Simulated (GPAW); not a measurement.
# Core-hole calculation of the Te K edge in zinc-blende (ZnTe)₁₋ₓ(CdTe)ₓ at x = 0.75, part 2 of 2

Aim: the Te K edge in zinc-blende (ZnTe)₁₋ₓ(CdTe)ₓ at x = 0.75, one member of a composition series.

GPAW 26.7.0; X-ray absorption from dipole matrix elements to empty bands, plane-wave PAW PBE.

So far. Step 3 (The field without a hole): The mesh shows a gap of 0.84 eV. The excited electron is kept all the same, so that all members of the series, with or without a gap, are treated alike.

## (5) Spectrum with XCH, Te atom 2

The holes are 9.0 Å apart. In GPAW the data set carries the hole's charge, so charge=0 means a charged cell and charge=-1 a neutral one. The excited electron is kept in the cell, where it fills the lowest empty states and screens the hole. After the field has converged, empty bands are computed with the density fixed and the dipole matrix elements are summed.

The absorber has 1 Zn at 2.65 Å and 3 Cd at 2.80 Å (distorted tetrahedral).

Input file xas.py:

```python
import numpy as np
from ase import Atoms
from ase.parallel import parprint, paropen
from gpaw import GPAW, PW, FermiDirac, Mixer, MixerDif, setup_paths
from gpaw.test import gen
setup_paths.insert(0, '.')
gen('Te', name='fch1s', xcname='PBE', corehole=(1, 0, 1), write_xml=True)
from gpaw.mpi import world
world.barrier()

atoms = Atoms('CdTeZnTeCdTeCdTeCdTeCdTeZnTeCdTe',
    cell=[[0, 6.38675, 6.38675],
     [6.38675, 0, 6.38675],
     [6.38675, 6.38675, 0]],
    scaled_positions=[[0.0011929, 0.0009101, 0.0002617],
     [0.120817, 0.1198683, 0.1414092],
     [0.9987387, 0.0000254, 0.500541],
     [0.1188904, 0.119551, 0.619723],
     [0.9998069, 0.5002471, 0.999141],
     [0.1403783, 0.6198085, 0.1189623],
     [0.0007431, 0.4996441, 0.4991897],
     [0.1199844, 0.640972, 0.6185334],
     [0.5010119, 0.0006637, 0.9978341],
     [0.6208066, 0.1406994, 0.1186624],
     [0.4987768, 0.9993459, 0.4986204],
     [0.6400426, 0.1199008, 0.6182432],
     [0.4994163, 0.5000444, 0.0012861],
     [0.6189836, 0.6201884, 0.1208479],
     [0.5007592, 0.500025, 0.5010715],
     [0.6206789, 0.6194568, 0.6418269]],
    pbc=True)
atoms.calc = calc = GPAW(legacy_gpaw=True, mode=PW(400, force_complex_dtype=True), xc='PBE', setups={1: 'fch1s'},
    kpts={'size': (3, 3, 3), 'gamma': True}, occupations=FermiDirac(0.04),
    charge=-1, mixer=Mixer(0.1, 5, 50), maxiter=150,
    convergence={'density': 0.0001, 'eigenstates': 1e-6}, txt='scf.txt')
energy = atoms.get_potential_energy() + calc.get_reference_energy()
ef = calc.get_fermi_level()
out = dict(energy=energy, fermi=ef, forces=atoms.get_forces().tolist())
parprint(f'all-electron energy {energy:.4f} eV, Fermi level {ef:.4f} eV')
ev = np.array([[calc.get_eigenvalues(k, s) for k in range(len(calc.get_ibz_k_points()))] for s in range(calc.get_number_of_spins())])
out['homo'], out['lumo'], out['counts'] = ev[ev < ef].max(), ev[ev > ef].min(), sorted(set((ev < ef).sum((0, 2)).tolist()))
out['filled'] = (ev[:, 0] < ef).sum(1).tolist()

from ase.units import Ha
from gpaw.xas import dipole_matrix_elements
nb = int(calc.get_number_of_electrons() / 2) + 265
top, nb = nb, nb + 8 + nb // 12
nscf = calc.fixed_density(kpts={'size': (3, 3, 3), 'gamma': True}, nbands=nb,
    convergence={'bands': top, 'eigenstates': 5e-3}, maxiter=60, txt='nscf.txt')
cell = atoms.cell.array
ops = [cell.T @ U.T @ np.linalg.inv(cell.T) for U in nscf.wfs.kd.symmetry.op_scc]
filled = [72]  # bands filled in the ground state, by spin
E = np.arange(-6, 30, 0.1)
fwhm = np.interp(E, [4, 25], [9.89, 9.89])
Y, X, zero, highest = 0, 0, 1e9, 1e9
for spin in range(nscf.get_number_of_spins()):
    wfs = nscf.wfs
    mine = wfs.bd.get_slice()  # this rank's bands
    A = dipole_matrix_elements(wfs.setups[1])
    eps = np.zeros((wfs.kd.nibzkpts, nb))
    d = np.zeros((3, A.shape[1], wfs.kd.nibzkpts, nb), complex)
    for kpt in wfs.kpt_u:
        if kpt.s == spin and 1 in kpt.P_ani:
            eps[kpt.k, mine] = kpt.eps_n * Ha
            d[:, :, kpt.k, mine] = (kpt.weight * wfs.nspins / 2) ** 0.5 * np.inner(A, kpt.P_ani[1])
    world.sum(eps)
    world.sum(d)
    T = np.einsum('amkn,bmkn->abkn', d, d.conj()).real
    T = sum(np.einsum('ai,ijkn,bj->abkn', R, T, R) for R in ops) / len(ops)
    empty = np.ones_like(eps, bool) & (np.arange(nb) >= filled[spin])
    zero, highest = min(zero, eps[empty].min()), min(highest, eps[:, top - 1].min())
    lines = [(eps, T, empty)] if spin == 0 else lines + [(eps, T, empty)]
for eps, T, empty in lines:
    f = np.einsum('aakn->akn', T).reshape(3, -1)
    x = eps.ravel() - zero
    w = np.interp(x, E, fwhm) / 2.35482
    g = np.exp(-0.5 * ((E[:, None] - x) / w) ** 2) / (w * (2 * np.pi) ** 0.5)
    Y = Y + (f * empty.ravel()) @ g.T
    X = X + (f * ~empty.ravel()) @ g.T
out.update(E=E.round(2).tolist(), xas=Y.tolist(), xes=X.tolist(), zero=zero, valid=highest - zero, nk=len(eps), nb=nb)
for i in range(0, len(E), 10):
    parprint(f'{E[i]:7.2f}', *(f'{v:10.3e}' for v in Y[:, i]))
import json
with paropen('out.json', 'w') as f:
    json.dump(out, f)
```

The run is started by

```bash
$ OMP_NUM_THREADS=1 mpirun -n 4 gpaw python xas.py
```

Numbers of over 12 decimals in the logs are rounded to 6 here.

Log:

```text
Input parameters:
  charge: -1
  convergence: {density: 0.0001,
                eigenstates: 1e-06}
  kpts: {gamma: True,
         size: (3, 3, 3)}
  maxiter: 150
  mixer: {backend: pulay,
          beta: 0.1,
          method: separate,
          nmaxold: 5,
          weight: 50}
  mode: {ecut: 400.0,
         force_complex_dtype: True,
         name: pw}
  occupations: {fixmagmom: False,
                name: fermi-dirac,
                width: 0.04}
  setups: {1: fch1s}
  xc: PBE

Initialize ...

[... PAW data sets ...]

Reference energy: -2457164.818406  # eV

Spin-paired calculation

[... convergence settings ...]
Symmetries present (total): 1
  [... symmetry matrices ...]

27 k-points: 3 x 3 x 3 Monkhorst-Pack grid
14 k-points in the irreducible part of the Brillouin zone
       k-points in crystal coordinates                weights
   0:     0.00000000    0.00000000    0.00000000          1/27
   1:     0.00000000    0.00000000    0.33333333          2/27
   2:     0.00000000    0.33333333   -0.33333333          2/27
   3:     0.00000000    0.33333333    0.00000000          2/27
   4:     0.00000000    0.33333333    0.33333333          2/27
   5:     0.33333333   -0.33333333   -0.33333333          2/27
   6:     0.33333333   -0.33333333    0.00000000          2/27
   7:     0.33333333   -0.33333333    0.33333333          2/27
   8:     0.33333333    0.00000000   -0.33333333          2/27
   9:     0.33333333    0.00000000    0.00000000          2/27
          ...
  13:     0.33333333    0.33333333    0.33333333          2/27

Wave functions: Plane wave expansion
  Cutoff energy: 400.000 eV
  Number of coefficients (min, max): 9409, 9491
  Pulay-stress correction: 0.000000 eV/Ang^3 (de/decut=0.000000)
  Using FFTW library
  Wavefunction extrapolation:
    Improved wavefunction reuse through dual PAW basis

Occupation numbers: Fermi-Dirac:
  width: 0.0400  # eV

Eigensolver
   Davidson(niter=2)

Densities:
  Coarse grid: 42*42*42 grid
  Fine grid: 84*84*84 grid
  Total Charge: 0.000000

Density mixing:
  Method: separate
  Backend: pulay
  Linear mixing parameter: 0.1
  old densities: 5
  Width of damping distribution: 1.1
  Damping of long wavelength oscillations: 50

[... Hamiltonian set-up ...]
Number of atoms: 16
Number of atomic orbitals: 104
Number of bands in calculation: 91
Number of valence electrons: 145
Bands to converge: occupied

... initialized

Initializing position-dependent things.

Density initialized from atomic densities
Creating initial wave functions:
  91 bands from LCAO basis set

                                      Cd

                                  Cd
                               Te
                     Zn
                     Te   Cd
                       Te
                 Zn
              Te            CTe

                   Te
                        Cd

                     Te
            Te

       Cd

Atomic positions and initial magnetic moments

Positions:
   0 Cd     0.007484    0.009290    0.013431    ( 0.0000,  0.0000,  0.0000)
   1 Te     1.668714    1.674773    1.537197    ( 0.0000,  0.0000,  0.0000)
   2 Zn     3.196992    9.575525    6.378857    ( 0.0000,  0.0000,  0.0000)
   3 Te     4.721558    4.717339    1.522866    ( 0.0000,  0.0000,  0.0000)
   4 Cd     9.576217   12.766781    9.580470    ( 0.0000,  0.0000,  0.0000)
   5 Te     4.718344    1.656344    4.855123    ( 0.0000,  0.0000,  0.0000)
   6 Cd     6.379302    3.192946    3.195848    ( 0.0000,  0.0000,  0.0000)
[...]
13 Te     4.732814    4.725119    7.914282    ( 0.0000,  0.0000,  0.0000)
  14 Cd     6.393753    6.398442    6.391758    ( 0.0000,  0.0000,  0.0000)
  15 Te     8.055504    8.063309    7.920437    ( 0.0000,  0.0000,  0.0000)

Unit cell:
           periodic     x           y           z      points  spacing
  1. axis:    yes    0.000000    6.386750    6.386750    42     0.1756
  2. axis:    yes    6.386750    0.000000    6.386750    42     0.1756
  3. axis:    yes    6.386750    6.386750    0.000000    42     0.1756

  Lengths:   9.032228   9.032228   9.032228
  Angles:   60.000000  60.000000  60.000000

Effective grid spacing dv^(1/3) = 0.1916

iter:   1   -51.350385
iter:   2   -50.151528   -0.87  -1.27
iter:   3   -48.239775   -1.21  -1.33
iter:   4   -48.236047   -2.46  -1.57
iter:   5   -48.295081c  -2.47  -1.59
iter:   6   -48.203281   -2.51  -1.96
iter:   7   -48.195829   -3.31  -2.34
iter:   8   -48.195330c  -4.35  -2.72
iter:   9   -48.194456c  -4.72  -2.95
iter:  10   -48.194463c  -5.56  -3.30
iter:  11   -48.194454c  -5.74  -3.38
iter:  12   -48.194484c  -5.95  -3.58
iter:  13   -48.194485c  -6.54c -3.74
iter:  14   -48.194475c  -7.20c -4.04c

Converged after 14 iterations.

Dipole moment: (-37.815104, -37.797863, -38.678683) |e|*Ang

Energy contributions relative to reference atoms: (reference = -2457164.818406)

Kinetic:       +173.569748
Potential:     -160.329615
External:        +0.000000
XC:             -63.556598
Entropy (-ST):   -0.011390
Local:           +2.127685
SIC:             +0.000000
--------------------------
Free energy:    -48.200170
Extrapolated:   -48.194475

Showing only first 2 kpts
 Kpt  Band  Eigenvalues  Occupancy
  0    70      3.78901    2.00000
  0    71      3.79169    2.00000
  0    72      4.44490    2.00000
  0    73      5.39246    1.99776

  1    70      3.59502    2.00000
  1    71      3.59994    2.00000
  1    72      5.40032    1.99728
[...]
Fermi level: 5.66422

No gap
No difference between direct/indirect transitions

Forces in eV/Ang:
  0 Cd   -0.47167   -0.44882   -0.42120
  1 Te    0.07426    0.06687   -0.06056
  2 Zn    0.43324    0.44037   -0.44545
  3 Te   -0.00355   -0.00265    0.06579
  4 Cd    0.40064   -0.47776    0.43790
  5 Te    0.02526    0.04905    0.01852
  6 Cd    0.02211   -0.01014   -0.02699
[...]
13 Te   -0.01658    0.00494   -0.02912
 14 Cd    0.04484    0.02444    0.00334
 15 Te   -0.01111   -0.02377   -0.00941
Scalar-relativistic atomic PBE calculation for Te (Tellurium, Z=52)
Core hole in 1s state (1s occupation: 1.0)
750 radial gridpoints.
|------------------------------------------------|
|------------------------------------------------|
[... the atom generator's iteration count ...]

Energy contributions:
-------------------------
Kinetic:    +5837.300854
XC:          -157.825395
Potential: -11297.295547
-------------------------
Total:      -5617.820089

state      eigenvalue         ekin         rmax
-----------------------------------------------
1s^1.0 : -1186.592786  1496.476856        0.018
2s^2.0 :  -185.199412   318.833754        0.100
2p^6.0 :  -168.155525   303.034527        0.080
3s^2.0 :   -37.696878    93.121434        0.288
3p^6.0 :   -31.889897    86.890351        0.280
3d^10.0:   -22.675085    79.763418        0.232
4s^2.0 :    -6.895748    26.345077        0.685
4p^6.0 :    -5.034984    22.890747        0.716
4d^10.0:    -2.209861    16.808328        0.777
5s^2.0 :    -0.953543     4.579225        1.703
5p^4.0 :    -0.564984     3.113453        1.982
-----------------------------------------------
(units: Bohr and Hartree)

Generating PAW setup
Kinetic energy of the core from tauc = 5976.270196
Cutoffs:
rc(s)=2.230
rc(p)=2.260
rc(d)=2.340
rc(vbar)=2.160
rc(comp)=2.160
rc(nct)=2.340

Kinetic energy of the core states: 5815.688593
Charge: 1.0
Core electrons: 45.0
Valence electrons: 6.0
Pseudo-core charge: 1.294972
Shape function alpha=2.143
Pseudo-electron charge 8.213287
state    eigenvalue         norm
--------------------------------
5s(2) :    -0.953543     1.327979
*s    :     0.046457
5p(4) :    -0.564984     1.065589
*p    :     0.435016
*d    :     0.000000
--------------------------------

Diagonalizing with gridspacing h=0.050

state   all-electron     PAW
-------------------------------
5s:      -0.953543    -0.958612
5p:      -0.564984    -0.567648
*d:                   -0.148396
*f:                   -0.023744
-------------------------------
all-electron energy -2457213.0129 eV, Fermi level 5.6642 eV
[...]
27.00  1.211e-08  1.211e-08  1.209e-08
  28.00  1.202e-08  1.202e-08  1.200e-08
  29.00  1.181e-08  1.180e-08  1.178e-08
```

Run time: 9.3 min. Hardware: 4 MPI ranks of Arm Neoverse V1, shared host; peak memory 0.88 GiB.

The Te K spectrum, Te atom 2, excited-electron core hole (neutral cell) (energy from the bottom of the conduction band, which holds the excited electron; intensity scaled to a mean of 1 over the first 20 eV):

```csv
E (eV),intensity
-2.0,0.34
-1.5,0.39
-1.0,0.45
-0.5,0.51
0.0,0.57
0.5,0.63
1.0,0.70
1.5,0.76
2.0,0.82
2.5,0.87
3.0,0.92
3.5,0.97
4.0,1.01
4.5,1.04
5.0,1.07
5.5,1.09
6.0,1.10
6.5,1.11
7.0,1.11
7.5,1.11
8.0,1.10
8.5,1.09
9.0,1.08
9.5,1.07
10.0,1.06
10.5,1.05
11.0,1.04
11.5,1.03
12.0,1.02
12.5,1.01
13.0,1.01
13.5,1.00
14.0,1.00
14.5,1.00
15.0,1.01
15.5,1.01
16.0,1.01
16.5,1.02
17.0,1.02
17.5,1.03
18.0,1.03
18.5,1.03
19.0,1.04
19.5,1.04
20.0,1.04
20.5,1.04
21.0,1.04
21.5,1.04
22.0,1.04
22.5,1.03
23.0,1.03
23.5,1.03
24.0,1.03
24.5,1.03
25.0,1.04
25.5,1.04
26.0,1.04
26.5,1.04
27.0,1.04
27.5,1.03
28.0,1.03
28.5,1.02
29.0,1.01
```

Main maxima below 24 eV (height): 7.0 eV (1.11) and 20.2 eV (1.04). A K edge sees empty p states on the absorber.

The energy difference (zero at 31914 eV) isn't read as a photon energy: for so heavy an absorber the terms left out (the hole's spin, the functional's error) amount to tens of eV or more.

## (6) Cell without a hole, the energy reference

The absorbing element, whose data set is made anew, changes for the next run, so it gets a reference energy of its own.

Input file scf.py:

```python
import numpy as np
from ase import Atoms
from ase.parallel import parprint, paropen
from gpaw import GPAW, PW, FermiDirac, Mixer, MixerDif, setup_paths
from gpaw.test import gen
setup_paths.insert(0, '.')
gen('Zn', name='nch1s', xcname='PBE', corehole=(1, 0, 0), write_xml=True)
from gpaw.mpi import world
world.barrier()

atoms = Atoms('CdTeZnTeCdTeCdTeCdTeCdTeZnTeCdTe',
    cell=[[0, 6.38675, 6.38675],
     [6.38675, 0, 6.38675],
     [6.38675, 6.38675, 0]],
    scaled_positions=[[0.0011929, 0.0009101, 0.0002617],
     [0.120817, 0.1198683, 0.1414092],
     [0.9987387, 0.0000254, 0.500541],
     [0.1188904, 0.119551, 0.619723],
     [0.9998069, 0.5002471, 0.999141],
     [0.1403783, 0.6198085, 0.1189623],
     [0.0007431, 0.4996441, 0.4991897],
     [0.1199844, 0.640972, 0.6185334],
     [0.5010119, 0.0006637, 0.9978341],
     [0.6208066, 0.1406994, 0.1186624],
     [0.4987768, 0.9993459, 0.4986204],
     [0.6400426, 0.1199008, 0.6182432],
     [0.4994163, 0.5000444, 0.0012861],
     [0.6189836, 0.6201884, 0.1208479],
     [0.5007592, 0.500025, 0.5010715],
     [0.6206789, 0.6194568, 0.6418269]],
    pbc=True)
atoms.calc = calc = GPAW(legacy_gpaw=True, mode=PW(400, force_complex_dtype=True), xc='PBE', setups={2: 'nch1s'},
    kpts={'size': (3, 3, 3), 'gamma': True}, occupations=FermiDirac(0.02),
    charge=0, mixer=Mixer(0.1, 5, 50), maxiter=150,
    convergence={'density': 0.0001, 'eigenstates': 1e-6}, txt='scf.txt')
energy = atoms.get_potential_energy() + calc.get_reference_energy()
ef = calc.get_fermi_level()
out = dict(energy=energy, fermi=ef, forces=atoms.get_forces().tolist())
parprint(f'all-electron energy {energy:.4f} eV, Fermi level {ef:.4f} eV')
ev = np.array([[calc.get_eigenvalues(k, s) for k in range(len(calc.get_ibz_k_points()))] for s in range(calc.get_number_of_spins())])
out['homo'], out['lumo'], out['counts'] = ev[ev < ef].max(), ev[ev > ef].min(), sorted(set((ev < ef).sum((0, 2)).tolist()))
out['filled'] = (ev[:, 0] < ef).sum(1).tolist()
import json
with paropen('out.json', 'w') as f:
    json.dump(out, f)
```

The run is started by

```bash
$ OMP_NUM_THREADS=1 mpirun -n 4 gpaw python scf.py
```

Log:

```text
Input parameters:
  convergence: {density: 0.0001,
                eigenstates: 1e-06}
  kpts: {gamma: True,
         size: (3, 3, 3)}
  maxiter: 150
  mixer: {backend: pulay,
          beta: 0.1,
          method: separate,
          nmaxold: 5,
          weight: 50}
  mode: {ecut: 400.0,
         force_complex_dtype: True,
         name: pw}
  occupations: {fixmagmom: False,
                name: fermi-dirac,
[...]
*s    :     0.780349
4p(0) :    -0.041035     1.007410
*p    :     0.958965
3d(10):    -0.372700     0.153765
*d    :     0.627300
--------------------------------

Diagonalizing with gridspacing h=0.050

state   all-electron     PAW
-------------------------------
4s:      -0.219651    -0.219820
4p:      -0.041035    -0.041071
3d:      -0.372700    -0.373322
*f:                    0.071886
-------------------------------
all-electron energy -2489126.8935 eV, Fermi level 4.2466 eV
[key lines of the parts left out:]
Converged after 16 iterations.
Dipole moment: (-36.960956, -36.951268, -37.762548) |e|*Ang
Free energy:    -40.062010
Fermi level: 4.24663
```

The job ended after 2.2 min (4 MPI ranks; peak memory 0.43 GiB).

Reference energy: -2489126.893 eV with the cores included.

## (7) Spectrum with XCH, Zn atom 3

The holes are 9.0 Å apart. The excited electron is kept in the cell, where it fills the lowest empty states and screens the hole. After the field has converged, empty bands are computed with the density fixed and the dipole matrix elements are summed.

The absorber has 4 Te at 2.65 Å (tetrahedral).

Edit xas.py of step 5 so:

```diff
@@ -6,3 +6,3 @@
 setup_paths.insert(0, '.')
-gen('Te', name='fch1s', xcname='PBE', corehole=(1, 0, 1), write_xml=True)
+gen('Zn', name='fch1s', xcname='PBE', corehole=(1, 0, 1), write_xml=True)
 from gpaw.mpi import world
@@ -31,3 +31,3 @@
     pbc=True)
-atoms.calc = calc = GPAW(legacy_gpaw=True, mode=PW(400, force_complex_dtype=True), xc='PBE', setups={1: 'fch1s'},
+atoms.calc = calc = GPAW(legacy_gpaw=True, mode=PW(400, force_complex_dtype=True), xc='PBE', setups={2: 'fch1s'},
     kpts={'size': (3, 3, 3), 'gamma': True}, occupations=FermiDirac(0.04),
@@ -53,3 +53,3 @@
 E = np.arange(-6, 30, 0.1)
-fwhm = np.interp(E, [4, 25], [9.89, 9.89])
+fwhm = np.interp(E, [4, 25], [1.67, 3.5])
 Y, X, zero, highest = 0, 0, 1e9, 1e9
@@ -58,3 +58,3 @@
     mine = wfs.bd.get_slice()  # this rank's bands
-    A = dipole_matrix_elements(wfs.setups[1])
+    A = dipole_matrix_elements(wfs.setups[2])
     eps = np.zeros((wfs.kd.nibzkpts, nb))
@@ -62,5 +62,5 @@
     for kpt in wfs.kpt_u:
-        if kpt.s == spin and 1 in kpt.P_ani:
+        if kpt.s == spin and 2 in kpt.P_ani:
             eps[kpt.k, mine] = kpt.eps_n * Ha
-            d[:, :, kpt.k, mine] = (kpt.weight * wfs.nspins / 2) ** 0.5 * np.inner(A, kpt.P_ani[1])
+            d[:, :, kpt.k, mine] = (kpt.weight * wfs.nspins / 2) ** 0.5 * np.inner(A, kpt.P_ani[2])
     world.sum(eps)
```

The run is started by

```bash
$ OMP_NUM_THREADS=1 mpirun -n 4 gpaw python xas.py
```

Log:

```text
Input parameters:
  charge: -1
  convergence: {density: 0.0001,
                eigenstates: 1e-06}
  kpts: {gamma: True,
         size: (3, 3, 3)}
  maxiter: 150
  mixer: {backend: pulay,
          beta: 0.1,
          method: separate,
          nmaxold: 5,
          weight: 50}
  mode: {ecut: 400.0,
         force_complex_dtype: True,
         name: pw}
  occupations: {fixmagmom: False,
[...]
*d    :    -0.022506
--------------------------------

Diagonalizing with gridspacing h=0.050

state   all-electron     PAW
-------------------------------
4s:      -0.591866    -0.592148
4p:      -0.335189    -0.335391
3d:      -1.022506    -1.022962
*f:                   -0.019081
-------------------------------
all-electron energy -2479434.6922 eV, Fermi level 5.6168 eV
[...]
28.00  1.493e-07  1.492e-07  1.493e-07
  29.00  1.349e-07  1.348e-07  1.349e-07
[key lines of the parts left out:]
Converged after 15 iterations.
Dipole moment: (-37.037475, -36.996498, -37.786455) |e|*Ang
Free energy:    -46.643614
Fermi level: 5.61682
```

Elapsed: 9.4 min, on 4 MPI ranks; peak memory 0.88 GiB; 37 min of CPU time.

The Zn K spectrum, Zn atom 3, excited-electron core hole (neutral cell) (energy from the bottom of the conduction band, which holds the excited electron; intensity scaled to a mean of 1 over the first 20 eV):

```csv
E (eV),intensity
-2.0,0.00
-1.4,0.00
-0.8,0.00
-0.2,0.02
0.4,0.09
1.0,0.24
1.6,0.50
2.2,0.88
2.8,1.29
3.4,1.63
4.0,1.86
4.6,1.87
5.2,1.60
5.8,1.30
6.4,1.12
7.0,1.02
7.6,0.99
8.2,1.05
8.8,1.15
9.4,1.26
10.0,1.31
10.6,1.27
11.2,1.11
11.8,0.93
12.4,0.82
13.0,0.82
13.6,0.85
14.2,0.82
14.8,0.74
15.4,0.68
16.0,0.69
16.6,0.74
17.2,0.81
17.8,0.86
18.4,0.89
19.0,0.90
19.6,0.91
20.2,0.93
20.8,0.94
21.4,0.94
22.0,0.92
22.6,0.89
23.2,0.86
23.8,0.86
24.4,0.89
25.0,0.95
25.6,1.01
26.2,1.05
26.8,1.05
27.4,1.01
28.0,0.95
28.6,0.89
29.2,0.84
```

Main maxima below 29 eV (height): 4.4 eV (1.90), 10.0 eV (1.31), 13.6 eV (0.85), 21.2 eV (0.94) and 26.4 eV (1.05). 

The total-energy difference is 9692.20 eV. One term is added: -30.96 eV, since the hole is spin-paired here and a spin-polarised one costs that much less in the free atom (computed apart). The photon energy is then 9661.24 eV. The tabulated edge of the element is 9659 eV. The functional leaves an error of a few eV in such absolute values.

## (8) Results

```
absorber and edge             : Te K, atom 2 of the ground-state input (counted from 1)
surroundings                  : 1 Zn at 2.65 Å and 3 Cd at 2.80 Å (distorted tetrahedral)
highest intensity below 23 eV : 7.0 eV above the zero, height 1.11
```

What this shows: The Te K edge of atom 2, with 1 Zn at 2.65 Å and 3 Cd at 2.80 Å (distorted tetrahedral), has its highest intensity of the first 23 eV at 7.0 eV above the zero, 1.1 times the mean level of the first 20 eV (Gaussian full width 9.89 eV). The script folds with a Gaussian, whereas the core hole's own line is a Lorentzian, so the onset is too steep and the first peak too high.

[Banner, clock and machine lines of the logs are left out without a mark of their own.]

[Logs are printed without paths, hosts, clocks, repeated set-up lines and the standing remarks that a program may print on its own settings, such as how far it seeks lower states.]

[Hosts, paths, dates, database ids (printed as entryN), source tags and the programs' standing remarks are cut or masked in the printed files.]

[Lists of maxima count a maximum above −3 eV only where it reaches 4 % of the highest in the window and stands out from its surroundings by 2 % of it (1.5 % where it reaches 55 %); shoulders and weaker maxima are passed over, and of the rest the first, up to two pre-edge ones and the few strongest are named.]
